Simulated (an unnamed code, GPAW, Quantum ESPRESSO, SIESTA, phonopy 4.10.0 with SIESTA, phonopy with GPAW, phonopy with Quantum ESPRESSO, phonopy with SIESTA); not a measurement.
# CaTa (Pm-3m): frozen phonons in the unit cell, part 2 of 2

Aim: the zone-centre modes of CaTa (Pm-3m) from the forces on displaced atoms, in more than one program.

Quantum ESPRESSO 7.5; DFT PBE, scalar-relativistic, plane waves, JTH PAW pseudopotentials (first level; the others are named where they enter).

So far, highest optical zone-centre mode (no LO-TO term) (cm⁻¹): step 5 (from forces to phonons, Quantum ESPRESSO PBE (own cell)) 202; step 8 (force constants by phonopy, GPAW PBE (own cell)) 201.

The structure was built from a prototype and need not be the compound's stable phase.

### Step 11. Forces on displaced atoms, SIESTA PBE TZP (own cell)

The input, forces.py:

```python
import os
import numpy as np
from ase.io import read, write
from ase.units import Rydberg
from ase.calculators.siesta import Siesta
from ase.calculators.siesta.parameters import Species
from glob import glob

def calculator(label):
    return Siesta(label='siesta', directory=label, command='mpirun -n 4 siesta < PREFIX.fdf > PREFIX.out', xc='PBE', basis_set='TZP',
                  energy_shift=0.01 * Rydberg, mesh_cutoff=800 * Rydberg, spin='non-polarized', pseudo_path=os.path.abspath('pseudo'), symlink_pseudos=True,
                  species=[Species(symbol=e, basis_set='TZP', pseudopotential=e + '.psml') for e in ['Ca', 'Ta']],
                  fdf_arguments={'kgrid.MonkhorstPack': ['12 0 0 0.0', '0 12 0 0.0', '0 0 12 0.0'], 'SCF.DM.Tolerance': 1e-6, 'MaxSCFIterations': 200, 'SCF.MustConverge': True,
                                 'ElectronicTemperature': '0.1 eV', 'SCF.Mixer.Weight': 0.2, 'SCF.Mixer.History': 8, 'Diag.ParallelOverK': True,
                                 'Grid.CellSampling': ['0.5 0.5 0.0', '0.5 0.0 0.5', '0.0 0.5 0.5']})

forces = []
for name in sorted(glob('POSCAR-*')):
    atoms = read(name, format='vasp')
    atoms.calc = calculator(name.replace('POSCAR', 'disp'))
    forces.append(atoms.get_forces())
    print(name, 'energy', round(atoms.get_potential_energy(), 6), 'eV  largest force', round(float(abs(forces[-1]).max()), 5), 'eV/A', flush=True)
np.save('forces.npy', np.array(forces))
```

The input, POSCAR:

```
Ca Ta
 1.0000000000000000
     3.8069490000000008    0.0000000000000000    0.0000000000000000
     0.0000000000000000    3.8069490000000008    0.0000000000000000
     0.0000000000000000    0.0000000000000000    3.8069490000000008
 Ca  Ta 
   1   1
Direct
  0.0000000000000000  0.0000000000000000  0.0000000000000000
  0.4999999999999999  0.4999999999999999  0.4999999999999999
```

The input, displace.py:

```python
import phonopy
from phonopy.interface.calculator import read_crystal_structure, write_supercells_with_displacements

cell, info = read_crystal_structure('POSCAR', interface_mode='vasp')
ph = phonopy.Phonopy(cell, supercell_matrix=[1, 1, 1], primitive_matrix='P')
ph.generate_displacements(distance=0.02)
write_supercells_with_displacements('vasp', ph.supercell, ph.supercells_with_displacements)
ph.save('phonopy_disp.yaml')
print(len(ph.supercells_with_displacements), 'displaced supercells of', len(ph.supercell), 'atoms')
```

Launch:

```sh
python displace.py
python forces.py
```

Numbers from this step:

- net force left over, by displaced cell: 6.00e-5, 3.90e-4 eV/Å

The largest force component is 0.11 eV/Å.

### Step 12. Force constants by phonopy, SIESTA PBE TZP (own cell)

The input, phonons.py:

```python
import numpy as np
import phonopy

ph = phonopy.load('phonopy_disp.yaml', produce_fc=False, is_nac=False)
f = np.load('forces.npy')
ph.forces = f - f.mean(axis=1, keepdims=True)
ph.produce_force_constants()
ph.symmetrize_force_constants()
ph.run_qpoints([[0, 0, 0]])
print('THz', np.round(ph.qpoints.frequencies[0], 3))
ph.set_irreps([0, 0, 0], degeneracy_tolerance=0.05)
ph.show_irreps()
```

Launch:

```sh
python phonons.py
```

Numbers from this step:

```yaml
highest_optical_zone_centre_mode_no_lo_to_term: 216.8 cm⁻¹
lowest_optical_zone_centre_mode: 216.8 cm⁻¹
```

No LO-TO term; unit eigenvectors of the mass-weighted matrix. Modes at Γ, with each element's share of the kinetic energy:

| mode | frequency (cm⁻¹) | symmetry | Ca % | Ta % |
| --- | --- | --- | --- | --- |
| 1 | 0.0 | T1u | 18 | 82 |
| 2 | 0.0 | T1u | 18 | 82 |
| 3 | 0.0 | T1u | 18 | 82 |
| 4 | 216.8 | T1u | 82 | 18 |
| 5 | 216.8 | T1u | 82 | 18 |
| 6 | 216.8 | T1u | 82 | 18 |

The highest optical mode goes from 202 cm⁻¹ in the first level to 217 cm⁻¹, in a cell 12.6 % larger.

### Step 13. Side by side: Quantum ESPRESSO PBE JTH PAW 40 (own cell) and SIESTA PBE TZP (own cell)

Numbers from this step:

```
root-mean-square difference : 14.91 cm⁻¹
largest difference          : 14.91 cm⁻¹
```

Optical modes, paired by symmetry label. Frequencies side by side, by row:

| q (reciprocal lattice) | mode | Quantum ESPRESSO PBE JTH PAW 40 (own cell) (cm⁻¹) | SIESTA PBE TZP (own cell) (cm⁻¹) |
| --- | --- | --- | --- |
| 0 0 0 | 4 | 201.9 | 216.8 |
| 0 0 0 | 5 | 201.9 | 216.8 |
| 0 0 0 | 6 | 201.9 | 216.8 |

The largest difference on the solved modes is 14.9 cm⁻¹, 7.4 % of the first level's highest frequency, on a mode that goes from 202 to 217 cm⁻¹.

### Step 14. Displaced cells, GPAW PBE szp(dzp)

Atomic orbitals (szp(dzp)) on a grid make a smaller and less complete basis than plane waves.

This step: DFT PBE, scalar-relativistic, numerical atomic orbitals (szp(dzp)), GPAW PAW setups (GPAW 26.7.0).

The input, forces.py:

```python
import os
import numpy as np
from ase.io import read, write
from gpaw import GPAW, FermiDirac
from glob import glob
from ase.parallel import parprint, world

def calculator(label):
    return GPAW(mode='lcao', basis='szp(dzp)', h=0.14, xc='PBE', kpts={'size': (12, 12, 12), 'gamma': True},
                occupations=FermiDirac(0.1), convergence={'density': 1e-7}, maxiter=200, txt=label + '.txt')

forces = []
for name in sorted(glob('POSCAR-*')):
    atoms = read(name, format='vasp')
    atoms.calc = calculator(name.replace('POSCAR', 'disp'))
    forces.append(atoms.get_forces())
    parprint(name, 'energy', round(atoms.get_potential_energy(), 6), 'eV  largest force', round(float(abs(forces[-1]).max()), 5), 'eV/A', flush=True)
if world.rank == 0:
    np.save('forces.npy', np.array(forces))
```

The input, POSCAR:

```
Ca Ta
 1.0000000000000000
     3.6593027999999985    0.0000000000000000    0.0000000000000000
     0.0000000000000000    3.6593027999999985    0.0000000000000000
     0.0000000000000000    0.0000000000000000    3.6593027999999985
 Ca  Ta 
   1   1
Direct
  0.0000000000000000  0.0000000000000000  0.0000000000000000
  0.5000000000000000  0.5000000000000000  0.5000000000000000
```

displace.py is that of step 11.

Launch:

```sh
python displace.py
mpirun -n 4 gpaw python forces.py
```

The run was cut off at its time limit.

The time allotted to this level ran out, so this level gives no phonons.

### Step 15. All levels side by side

Results are set side by side.

Optical modes at the zone centre, no LO-TO term. Levels:

| level | volume (Å³/atom) | highest (cm⁻¹) | median (cm⁻¹) | lowest optical (cm⁻¹) | imaginary modes |
| --- | --- | --- | --- | --- | --- |
| Quantum ESPRESSO PBE JTH PAW 40 (own cell) | 24.5 | 201.9 | 201.9 | 201.9 | 0 |
| GPAW PBE 500 (own cell) | 24.69 | 200.9 | 200.9 | 200.9 | 0 |
| SIESTA PBE TZP (own cell) | 27.59 | 216.8 | 216.8 | 216.8 | 0 |

The highest mode spans 200.9 to 216.8 cm⁻¹ over the rows.

### Step 16. What came out

```yaml
space_group_after_relaxation: Pm-3m
highest_and_lowest_optical_mode_quantum_espresso_pbe_jth_paw_40_own_cell: 202 and 202 cm⁻¹
highest_and_lowest_optical_mode_gpaw_pbe_500_own_cell: 201 and 201 cm⁻¹
highest_and_lowest_optical_mode_siesta_pbe_tzp_own_cell: 217 and 217 cm⁻¹
highest_optical_zone_centre_mode_no_lo_to_term_first_level: 201.9 cm⁻¹
```

**Reading.** With Quantum ESPRESSO PBE the optical modes of CaTa at the zone centre lie at 202 cm⁻¹, so it is stable at Γ. Each in its own relaxed cell, GPAW PBE 500 misses Quantum ESPRESSO PBE JTH PAW 40 by 0.53 %, and SIESTA PBE TZP, the farthest, misses it by 7.4 % of its highest frequency (root mean square). GPAW PBE 500 (own cell) and SIESTA PBE TZP (own cell) stand 7.9 % apart by the same measure. Where modes are paired by rank, a crossing of modes can hide larger changes than these shares show. No phonons were obtained from GPAW PBE szp(dzp). No row of the table has an imaginary mode at the zone centre; other wavevectors were not solved. These are harmonic frequencies at zero temperature: anharmonic shifts and linewidths and thermal expansion are left out. Spin-orbit coupling is left out, which can matter for the heavy elements here. In a metal the frequencies hang on the k mesh and the smearing, most of all near Kohn anomalies. The runs are without spin polarisation, although the cell has an odd electron count or an open d or f shell, so a magnetic state was not tested. The structure is a hypothetical one, built on a prototype. The electrons are smeared by 0.1 eV in the forces, which acts like an electron temperature; in a metal or semimetal, modes can move by several per cent with it and with the k mesh.

[Host names and launcher messages were left out of these logs when they were recorded.]

[Logs are printed without paths, hosts, clocks, repeated set-up lines and the standing remarks that a program may print on its own settings, such as how far it seeks lower states.]

[Hosts, paths, dates, database ids (printed as entryN), source tags and the programs' standing remarks are cut or masked in the printed files.]
